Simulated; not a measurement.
```
! title: Phonon-limited resistivity of Ta(110) film of 5 layers
! method: DFT PBEsol, scalar-relativistic, plane waves, PAW; PAW set soft_1
! program: unnamed code
! settings of one run: cutoff 420 eV, 12×12×1 k-mesh, Methfessel-Paxton occupations, smearing width 0.2 eV, 16×16×1 scattering mesh, 4×4×1 q-mesh, PAW set soft 1
! cost: 8 runs, 2 h in all on 4 threads of Arm Neoverse V1, shared host (the runs of this entry)
! notes: In doubt: the program doubts the meshes or the phonons of the coupling sums (in some of the runs), which bears on λ, Tc and transport values. Values taken over the cell’s volume include its vacuum. The program’s warnings: eigensolver not converged, symmetry narrowed by fft grid and vibrations at or below zero. No spin–orbit coupling, which matters for Ta. The structure is a hand-built model. By the run’s own test, which takes the component that moves most, the resistivity at 300 K moves by 6 % between its two finest scattering meshes, so it is not converged. In the run quoted no mode is imaginary at the wavevectors of the 4×4×1 mesh; [rest of the remark cut]
! run: PBEsol, q 4×4×1, k 12×12×1, scattering 16×16×1
! coupling constant λ: 0.982
! log mean phonon energy ħω_log: 11.6 meV
! states at the Fermi level: 3.44 states/eV/spin/cell
! sheet resistance at 300 K: 157 Ω per square
! change between its two finest scattering meshes: λ 15 %, resistivity at 300 K 6 %
! time of that run: 76 min
CELL_PARAMETERS angstrom
1.61884 2.27918 0.00000
-1.61884 2.27918 0.00000
0.00000 0.00000 42.52418
ATOMIC_POSITIONS crystal
Ta 0.00000 0.00000 0.13099
Ta 0.50000 0.50000 0.18436
Ta 0.00000 0.00000 0.23942
Ta 0.50000 0.50000 0.29447
Ta 0.00000 0.00000 0.34785
```

[Logs are printed without paths, hosts, clocks, repeated set-up lines and the standing remarks that a program may print on its own settings, such as how far it seeks lower states.]

[Hosts, paths, dates, database ids (printed as entryN), source tags and the programs' standing remarks are cut or masked in the printed files.]
